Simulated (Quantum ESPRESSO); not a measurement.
## Canted and collinear textures of Mn3Si

The moments of Mn3Si start in several directions and relax. Which textures last, and at what energy?

Method: LDA; plane waves with GBRV 1.5 LDA potentials, no spin-orbit coupling, in Quantum ESPRESSO 7.5.

## (1) The starting structure

Symmetry: Fm-3m, No. 225, cubic system. Conventional cell: a = 5.722 Å, b = 5.722 Å, c = 5.722 Å, α = 90.00°, β = 90.00°, γ = 90.00°. Nearest to Mn lie 8 Mn at 2.48 Å and 6 Si at 2.86 Å. Mn has 4 Si at 2.48 Å and 4 Mn at 2.48 Å nearest. Nearest to Si lie 14 Mn at 2.48 to 2.86 Å. Farther neighbours are not listed.

As a file:

```cif
data_structure
_symmetry_space_group_name_H-M 'Fm-3m'
_symmetry_Int_Tables_number 225
_cell_length_a 5.7220
_cell_length_b 5.7220
_cell_length_c 5.7220
_cell_angle_alpha 90.000
_cell_angle_beta 90.000
_cell_angle_gamma 90.000
_cell_volume 187.35
loop_
_atom_site_label
_atom_site_type_symbol
_atom_site_symmetry_multiplicity
_atom_site_Wyckoff_symbol
_atom_site_fract_x
_atom_site_fract_y
_atom_site_fract_z
_atom_site_occupancy
Mn1 Mn 4 b 0.50000 0.00000 0.00000 1
Mn2 Mn 8 c 0.25000 0.75000 0.75000 1
Si1 Si 4 a 0.00000 0.00000 0.00000 1
```

The cell comes from the Crystallography Open Database.

## (2) Start 1: collinear parallel

File pw.in:

```
&CONTROL
  calculation = 'scf'
  prefix = 'pwscf'
  outdir = './tmp'
  pseudo_dir = './pseudo'
  disk_io = 'nowf'
/
&SYSTEM
  ibrav = 0
  celldm(1) = 8
  nat = 4
  ntyp = 2
  ecutwfc = 34
  ecutrho = 238
  nbnd = 66
  occupations = 'smearing'
  smearing = 'fd'
  degauss = 0.00734986
  noncolin = .true.
  starting_magnetization(1) = 0.2333
  angle1(1) = 0
  angle2(1) = 0
  starting_magnetization(2) = 0
/
&ELECTRONS
  conv_thr = 4d-08
  electron_maxstep = 150
  mixing_beta = 0.3
/
ATOMIC_SPECIES
Mn     54.9380 mn_lda_v1.5.uspp.F.UPF
Si     28.0850 si_lda_v1.uspp.F.UPF
CELL_PARAMETERS alat
   0.0000000000000    0.6758133053193    0.6758133053193
   0.6758133053193    0.0000000000000    0.6758133053193
   0.6758133053193    0.6758133053193    0.0000000000000
ATOMIC_POSITIONS crystal
Mn      0.5000000000    0.5000000000    0.5000000000
Mn      0.2500000000    0.2500000000    0.2500000000
Mn      0.7500000000    0.7500000000    0.7500000000
Si      0.0000000000    0.0000000000    0.0000000000
K_POINTS automatic
5 5 5 0 0 0
```

Launch:

```
OMP_NUM_THREADS=1 mpirun -n 4 pw.x -nk 4 -in pw.in > pw.out
```

The log of the run:

```text
Program PWSCF v.7.5 starts

     Message from routine setup:
     using ibrav=0 with symmetry is DISCOURAGED, use correct ibrav instead

     K-points division:     npool     =       4
     Subspace diagonalization in iterative solution of the eigenvalue problem:

     bravais-lattice index     =            0
     lattice parameter (alat)  =       8.0000  a.u.
     unit-cell volume          =     316.0677 (a.u.)^3
     number of atoms/cell      =            4
     number of atomic types    =            2
     number of electrons       =        49.00
     number of Kohn-Sham states=           66
     kinetic-energy cutoff     =      34.0000  Ry
     charge density cutoff     =     238.0000  Ry
     scf convergence threshold =      4.0E-08
     mixing beta               =       0.3000
     number of iterations used =            8  plain     mixing
     Exchange-correlation= SLA  PZ   NOGX NOGC
                           (   1   1   0   0   0   0   0)
     Noncollinear calculation without spin-orbit

     celldm(1)=   8.000000  celldm(2)=   0.000000  celldm(3)=   0.000000
     celldm(4)=   0.000000  celldm(5)=   0.000000  celldm(6)=   0.000000

     crystal axes: (cart. coord. in units of alat)
               a(1) = (   0.000000   0.675813   0.675813 )
               a(2) = (   0.675813   0.000000   0.675813 )
               a(3) = (   0.675813   0.675813   0.000000 )

     reciprocal axes: (cart. coord. in units 2 pi/alat)
               b(1) = ( -0.739849  0.739849  0.739849 )
               b(2) = (  0.739849 -0.739849  0.739849 )
               b(3) = (  0.739849  0.739849 -0.739849 )

     PseudoPot. # 1 for Mn read from file:
     mn_lda_v1.5.uspp.F.UPF
     Pseudo is Ultrasoft + core correction, Zval = 15.0

     PseudoPot. # 2 for Si read from file:
     si_lda_v1.uspp.F.UPF
     Pseudo is Ultrasoft + core correction, Zval =  4.0

     atomic species   valence    mass     pseudopotential
     Mn               15.00    54.93800     Mn( 1.00)
     Si                4.00    28.08500     Si( 1.00)

     16 Sym. Ops., with inversion, found

   Cartesian axes

     site n.     atom                  positions (alat units)
         1        Mn     tau(   1) = (   0.6758133   0.6758133   0.6758133  )
         2        Mn     tau(   2) = (   0.3379067   0.3379067   0.3379067  )
         3        Mn     tau(   3) = (   1.0137200   1.0137200   1.0137200  )
         4        Si     tau(   4) = (   0.0000000   0.0000000   0.0000000  )

     number of k points=    18  Fermi-Dirac smearing, width (Ry)=  0.0073
                       cart. coord. in units 2pi/alat
        k(    1) = (   0.0000000   0.0000000   0.0000000), wk =   0.0080000
        k(    2) = (   0.1479699   0.1479699  -0.1479699), wk =   0.0640000
        k(    3) = (   0.2959397   0.2959397  -0.2959397), wk =   0.0640000
        k(    4) = (   0.2959397   0.0000000  -0.0000000), wk =   0.0320000
        k(    5) = (   0.4439096   0.1479699  -0.1479699), wk =   0.1280000
        [... 13 further k-points ...]

     Dense  grid:    19603 G-vectors     FFT dimensions: (  40,  40,  40)

     Smooth grid:     8393 G-vectors     FFT dimensions: (  30,  30,  30)

     Check: negative core charge=   -0.000039
     Generating pointlists ...
     new r_m :   0.2414 (alat units)  1.9314 (a.u.) for type    1
     new r_m :   0.2414 (alat units)  1.9314 (a.u.) for type    2

     Initial potential from superposition of free atoms

     starting charge      47.4992, renormalised to      49.0000

 ==============================================================================
     atom number    1 relative position :    0.6758   0.6758   0.6758
     charge :    13.664277  (integrated on a sphere of radius 0.241)
     magnetization :          0.000000    0.000000    3.159552
     magnetization/charge:    0.000000    0.000000    0.231227
     polar coord.: r, theta, phi [deg] :     3.159552    0.000000  360.000000

 ==============================================================================

 ==============================================================================
     atom number    2 relative position :    0.3379   0.3379   0.3379
     charge :    13.690861  (integrated on a sphere of radius 0.241)
     magnetization :          0.000000    0.000000    3.140630
     magnetization/charge:    0.000000    0.000000    0.229396
     polar coord.: r, theta, phi [deg] :     3.140630    0.000000  360.000000

 ==============================================================================

 ==============================================================================
     atom number    3 relative position :    1.0137   1.0137   1.0137
     charge :    13.690861  (integrated on a sphere of radius 0.241)
     magnetization :          0.000000    0.000000    3.140630
     magnetization/charge:    0.000000    0.000000    0.229396
     polar coord.: r, theta, phi [deg] :     3.140630    0.000000  360.000000

 ==============================================================================

 ==============================================================================
     atom number    4 relative position :    0.0000   0.0000   0.0000
     charge :     2.227961  (integrated on a sphere of radius 0.241)
     magnetization :          0.000000    0.000000    0.097886
     magnetization/charge:    0.000000    0.000000    0.043935
     polar coord.: r, theta, phi [deg] :     0.097886    0.000000  360.000000

 ==============================================================================
     Starting wfcs are   86 randomized atomic wfcs

     Self-consistent Calculation

     iteration #  1     ecut=    34.00 Ry     beta= 0.30
     Davidson diagonalization with overlap
     ethr =  1.00E-02,  avg # of iterations =  3.3

     total energy              =    -642.22144412 Ry
     estimated scf accuracy    <       4.56796975 Ry

     total magnetization       =     0.00    -0.00     4.22 Bohr mag/cell
     absolute magnetization    =     4.40 Bohr mag/cell

     iteration #  2     ecut=    34.00 Ry     beta= 0.30
     Davidson diagonalization with overlap
     ethr =  9.32E-03,  avg # of iterations =  2.8

     total energy              =    -643.00468001 Ry
     estimated scf accuracy    <       0.79368566 Ry

     total magnetization       =    -0.00    -0.00     6.46 Bohr mag/cell
     absolute magnetization    =     6.83 Bohr mag/cell

     [... further iterations left out ...]

     iteration # 31     ecut=    34.00 Ry     beta= 0.30
     Davidson diagonalization with overlap
     ethr =  8.06E-10,  avg # of iterations =  4.0

     total energy              =    -643.28638089 Ry
     estimated scf accuracy    <       0.00000004 Ry

     total magnetization       =    -0.00     0.00     1.13 Bohr mag/cell
     absolute magnetization    =     3.80 Bohr mag/cell

     iteration # 32     ecut=    34.00 Ry     beta= 0.30
     Davidson diagonalization with overlap
     ethr =  8.92E-11,  avg # of iterations =  3.6

 ==============================================================================
     atom number    1 relative position :    0.6758   0.6758   0.6758
     charge :    13.331683  (integrated on a sphere of radius 0.241)
     magnetization :          0.000000    0.000000    2.312430
     magnetization/charge:    0.000000    0.000000    0.173454
     polar coord.: r, theta, phi [deg] :     2.312430    0.000000  360.000000

 ==============================================================================

 ==============================================================================
     atom number    2 relative position :    0.3379   0.3379   0.3379
     charge :    13.405228  (integrated on a sphere of radius 0.241)
     magnetization :         -0.000000   -0.000000   -0.629142
     magnetization/charge:   -0.000000   -0.000000   -0.046933
     polar coord.: r, theta, phi [deg] :     0.629142  180.000000  360.000000

 ==============================================================================

 ==============================================================================
     atom number    3 relative position :    1.0137   1.0137   1.0137
     charge :    13.405228  (integrated on a sphere of radius 0.241)
     magnetization :         -0.000000   -0.000000   -0.629142
     magnetization/charge:   -0.000000   -0.000000   -0.046933
     polar coord.: r, theta, phi [deg] :     0.629142  180.000000  360.000000

 ==============================================================================

 ==============================================================================
     atom number    4 relative position :    0.0000   0.0000   0.0000
     charge :     2.137632  (integrated on a sphere of radius 0.241)
     magnetization :          0.000000    0.000000    0.030821
     magnetization/charge:    0.000000    0.000000    0.014418
     polar coord.: r, theta, phi [deg] :     0.030821    0.000000  360.000000

 ==============================================================================

     End of self-consistent calculation

     [... lines left out ...]
     the Fermi energy is    16.7394 ev

!    total energy              =    -643.28638101 Ry
     estimated scf accuracy    <          5.5E-09 Ry
     smearing contrib. (-TS)   =      -0.00924745 Ry
     internal energy E=F+TS    =    -643.27713356 Ry

     The total energy is F=E-TS. E is the sum of the following terms:
     one-electron contribution =    -303.63048599 Ry
     hartree contribution      =     178.44536279 Ry
     xc contribution           =     -83.10737716 Ry
     ewald contribution        =    -434.98463320 Ry

     total magnetization       =     0.00    -0.00     1.13 Bohr mag/cell
     absolute magnetization    =     3.81 Bohr mag/cell

     convergence has been achieved in  32 iterations

=------------------------------------------------------------------------------=
   JOB DONE.
=------------------------------------------------------------------------------=
```

Elapsed: 99 s, on 4 MPI ranks of Arm Neoverse N1, shared host; peak memory 0.38 GiB; 6.3 min of CPU time.

Spin moment in the atom's sphere by atom:

```tsv
atom	x (μB)	y (μB)	z (μB)	size
Mn1	0.00	0.00	2.31	2.31
Mn2	0.00	0.00	-0.63	0.63
Mn3	0.00	0.00	-0.63	0.63
Si4	0.00	0.00	0.03	0.03
```

Numbers from this step:

```
smearing term TS       : 0.1258 eV
magnetization          : 0, 0, 1.133 μB
absolute magnetization : 3.807 μB
final state            : ferrimagnetic
```

## (3) Start 2: random 2

File pw.in:

```
&CONTROL
  calculation = 'scf'
  prefix = 'pwscf'
  outdir = './tmp'
  pseudo_dir = './pseudo'
  disk_io = 'nowf'
/
&SYSTEM
  ibrav = 0
  celldm(1) = 8
  nat = 4
  ntyp = 4
  ecutwfc = 34
  ecutrho = 238
  nbnd = 66
  occupations = 'smearing'
  smearing = 'fd'
  degauss = 0.00734986
  noncolin = .true.
  starting_magnetization(1) = 0.2334
  angle1(1) = 77.528
  angle2(1) = -45.373
  starting_magnetization(2) = 0.2332
  angle1(2) = 50.336
  angle2(2) = 40.626
  starting_magnetization(3) = 0.2334
  angle1(3) = 148.726
  angle2(3) = -91.986
  starting_magnetization(4) = 0
  nosym = .true.
/
&ELECTRONS
  conv_thr = 4d-08
  electron_maxstep = 150
  mixing_beta = 0.3
/
ATOMIC_SPECIES
Mn1    54.9380 mn_lda_v1.5.uspp.F.UPF
Mn2    54.9380 mn_lda_v1.5.uspp.F.UPF
Mn3    54.9380 mn_lda_v1.5.uspp.F.UPF
Si     28.0850 si_lda_v1.uspp.F.UPF
CELL_PARAMETERS alat
   0.0000000000000    0.6758133053193    0.6758133053193
   0.6758133053193    0.0000000000000    0.6758133053193
   0.6758133053193    0.6758133053193    0.0000000000000
ATOMIC_POSITIONS crystal
Mn1     0.5000000000    0.5000000000    0.5000000000
Mn2     0.2500000000    0.2500000000    0.2500000000
Mn3     0.7500000000    0.7500000000    0.7500000000
Si      0.0000000000    0.0000000000    0.0000000000
K_POINTS automatic
5 5 5 0 0 0
```

The log of the run:

```text
     [... lines left out ...]
Program PWSCF v.7.5 starts
     [... lines left out ...]
     number of atoms/cell      =            4
     [... lines left out ...]
     number of electrons       =        49.00
     number of Kohn-Sham states=           66
     kinetic-energy cutoff     =      34.0000  Ry
     charge density cutoff     =     238.0000  Ry
     scf convergence threshold =      4.0E-08
     [... lines left out ...]
     Noncollinear calculation without spin-orbit
     [... lines left out ...]
     No symmetry found
     [... lines left out ...]
     number of k points=   125  Fermi-Dirac smearing, width (Ry)=  0.0073
     [... lines left out ...]
     iteration # 31     ecut=    34.00 Ry     beta= 0.30
     [... lines left out ...]
     atom number    1 relative position :    0.6758   0.6758   0.6758
     [... lines left out ...]
     magnetization :          1.230670   -1.793739    0.783344
     [... lines left out ...]
     atom number    2 relative position :    0.3379   0.3379   0.3379
     [... lines left out ...]
     magnetization :         -0.334605    0.487865   -0.213505
     [... lines left out ...]
     atom number    3 relative position :    1.0137   1.0137   1.0137
     [... lines left out ...]
     magnetization :         -0.334304    0.488145   -0.212975
     [... lines left out ...]
     atom number    4 relative position :    0.0000   0.0000   0.0000
     [... lines left out ...]
     magnetization :          0.016377   -0.023903    0.010448
     [... lines left out ...]
     the Fermi energy is    16.7394 ev
!    total energy              =    -643.28638101 Ry
     estimated scf accuracy    <       0.00000001 Ry
     smearing contrib. (-TS)   =      -0.00925026 Ry
     [... lines left out ...]
     total magnetization       =     0.60    -0.88     0.38 Bohr mag/cell
     absolute magnetization    =     3.81 Bohr mag/cell
     convergence has been achieved in  31 iterations
```

Elapsed: 9.7 min, on 4 MPI ranks; peak memory 0.62 GiB; 36 min of CPU time.

Spin moment in the atom's sphere by atom:

```tsv
atom	x (μB)	y (μB)	z (μB)	size
Mn1	1.23	-1.79	0.78	2.31
Mn2	-0.33	0.49	-0.21	0.63
Mn3	-0.33	0.49	-0.21	0.63
Si4	0.02	-0.02	0.01	0.03
```

This step gave:

* smearing term TS: 0.1259 eV
* magnetization: 0.604, -0.879, 0.384 μB
* absolute magnetization: 3.806 μB
* final state: ferrimagnetic

Valence density in the ac plane of the conventional cell at fractional y = 0.000, with atoms of Mn and Si within 0.2 Å of it. It is the smooth field of the valence electrons, not physical close to the nuclei.

Values in e/Å³, 16 rows by 16 columns, each cell a mean:
```
 1  0  0  0  0  0  3 13 16  7  1  0  0  0  0  0
 0  0  0  0  0  0  1  3  4  1  0  0  0  0  0  0
 0  0  0  0  0  0  0  0  0  0  0  0  0  0  0  0
 0  0  0  0  0  0  0  0  0  0  0  0  0  0  0  0
 0  0  0  0  0  0  0  0  0  0  0  0  0  0  0  0
 1  1  0  0  0  0  0  0  0  0  0  0  0  0  0  1
10  3  1  0  0  0  0  0  0  0  0  0  0  0  1  7
14 10  1  0  0  0  0  1  1  0  0  0  0  0  4 16
16  7  1  0  0  0  0  0  1  0  0  0  0  0  3 13
 4  1  0  0  0  0  0  0  0  0  0  0  0  0  1  3
 0  0  0  0  0  0  0  0  0  0  0  0  0  0  0  0
 0  0  0  0  0  0  0  0  0  0  0  0  0  0  0  0
 0  0  0  0  0  0  0  0  0  0  0  0  0  0  0  0
 0  0  0  0  0  0  0  1  1  1  0  0  0  0  0  0
 0  0  0  0  0  0  1  7 10  3  1  0  0  0  0  0
 1  0  0  0  0  0  4 16 14 10  1  0  0  0  0  1
```
Columns run along a (5.7 Å), rows up along c (5.7 Å), edges of the conventional cell, whose origin can differ from the input's. Atoms in or near the plane, at fractional coordinates: Mn at (0.50, 0.00), Mn at (0.00, 0.50), Si at (0.00, 0.00), Si at (0.50, 0.50).

(Part 1 of 2 ends here.)

[Logs and program files are shortened in this print: banners, set-up blocks, solver, clock and traceback lines can be left out without a mark of their own.]

[Logs are printed without paths, hosts, clocks, repeated set-up lines and the standing remarks that a program may print on its own settings, such as how far it seeks lower states.]

[Hosts, paths, dates, database ids (printed as entryN), source tags and the programs' standing remarks are cut or masked in the printed files.]

[Where a cell is said to come from a database of computed structures, the database is the Materials Project.]
